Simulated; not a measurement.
## Mg2As2Pb (built on the sites of a database entry of SrZn2As2): vibrational entropy S against temperature, fitted and tested on a withheld row

System: Mg2As2Pb (built on the sites of a database entry of SrZn2As2), 1 Pb, 2 Mg and 2 As in the cell, space group P-3m1. Cell as run: a = 4.419, b = 4.419, c = 7.121 Å, angles 90.0, 90.0, 120.0°, 5 atoms. From the study “Lattice dynamics of Mg2As2Pb (built on the sites of a database entry of SrZn2As2)”.

Method: DFT PBEsol, scalar-relativistic, plane waves, PAW. Settings shared by all rows: cutoff 420 eV, 9×9×4 k-mesh, 3×3×2 q-mesh, fixed occupations. The program's warnings: phonon interpolation lacks quadrupole term. Without the field, the optical modes at Γ span 56 to 263 cm⁻¹. With the macroscopic field of the longitudinal modes the top of the zone-centre spectrum lies at 273 cm⁻¹, against 263 cm⁻¹ without it. Spin-orbit coupling is left out, which can matter for the heavy elements here. The starting cell was built on a prototype and not taken from a measurement, so the phase need not exist. These are harmonic frequencies at zero temperature: anharmonic shifts, linewidths and thermal expansion are left out.

Harmonic thermodynamic functions per atom, from the density of states. Interpolated from a 3×3×2 q mesh.

The table, with one value held back:

| temperature (K) | vibrational entropy S (J/mol-atom/K) |
| --- | --- |
| 0 | 0.00 |
| 50 | 6.10 |
| 100 | 15.15 |
| 200 | 28.88 |
| 300 | 38.19 |
| 400 | ? |
| 500 | 50.49 |
| 600 | 54.96 |
| 700 | 58.76 |
| 800 | 62.06 |
| 900 | 64.98 |
| 1000 | 67.59 |

**Question.** What vibrational entropy S should the row at temperature = 400 K hold? Fit a suitable law to the other rows.

**Law.** At high temperature the harmonic entropy is S = 3R [ln(T/θ₀) + 1] + b/T², with kθ₀ the geometric mean of ħω, so S − 3R ln T is a straight line in 1/T² (3R = 24.943 J/(mol K), T in K). Only rows from 300 K up are used. In symbols, S − 3R ln T = c0 + c1 (10⁴/T²), with vibrational entropy S in J/mol-atom/K.

**Fit.** Least squares on 7 rows: the means are 0.0338953 for 10⁴/T² and -104.562 for S − 3R ln T; the sums about the means are Sxx = 0.00758787 and Sxy = 0.0472656. So c1 = Sxy/Sxx = 6.2291 and c0 = -104.562 − c1 × 0.0338953 = -104.774.

| temperature (K) | 10⁴/T² | S − 3R ln T | computed | fit | computed − fit |
| --- | --- | --- | --- | --- | --- |
| 300 | 0.11111 | -104.0817 | 38.19 | 38.190 | 0.000 |
| 500 | 0.04 | -104.5235 | 50.49 | 50.489 | 0.001 |
| 600 | 0.027778 | -104.6012 | 54.96 | 54.960 | 0.000 |
| 700 | 0.020408 | -104.6462 | 58.76 | 58.759 | 0.001 |
| 800 | 0.015625 | -104.6769 | 62.06 | 62.060 | 0.000 |
| 900 | 0.012346 | -104.6949 | 64.98 | 64.978 | 0.002 |
| 1000 | 0.01 | -104.7129 | 67.59 | 67.591 | -0.001 |

The intercept is 3R (1 − ln θ₀), so θ₀ = exp(1 − c0/3R) = 181 K, or 126 cm⁻¹.

**Prediction.** At temperature = 400 K, 10⁴/T² = 0.0625, the fit gives S − 3R ln T = -104.3847, so the law predicts 45.063 J/mol-atom/K. The computed value is 45.07 J/mol-atom/K, within one unit of its last digit of the prediction. The row lies between fitted rows, so this is an interpolation.

Measured cost: 2.7 min on 8 threads of Intel Xeon 6975P-C (Granite Rapids), shared host (DFPT phonons, PBEsol, Mg2As2Pb, 5 atoms, k-mesh 9×9×4, cutoff 420 eV, q-mesh 3×3×2).

[Hosts, paths, dates, database ids (printed as entryN), source tags and the programs' standing remarks are cut or masked in the printed files.]
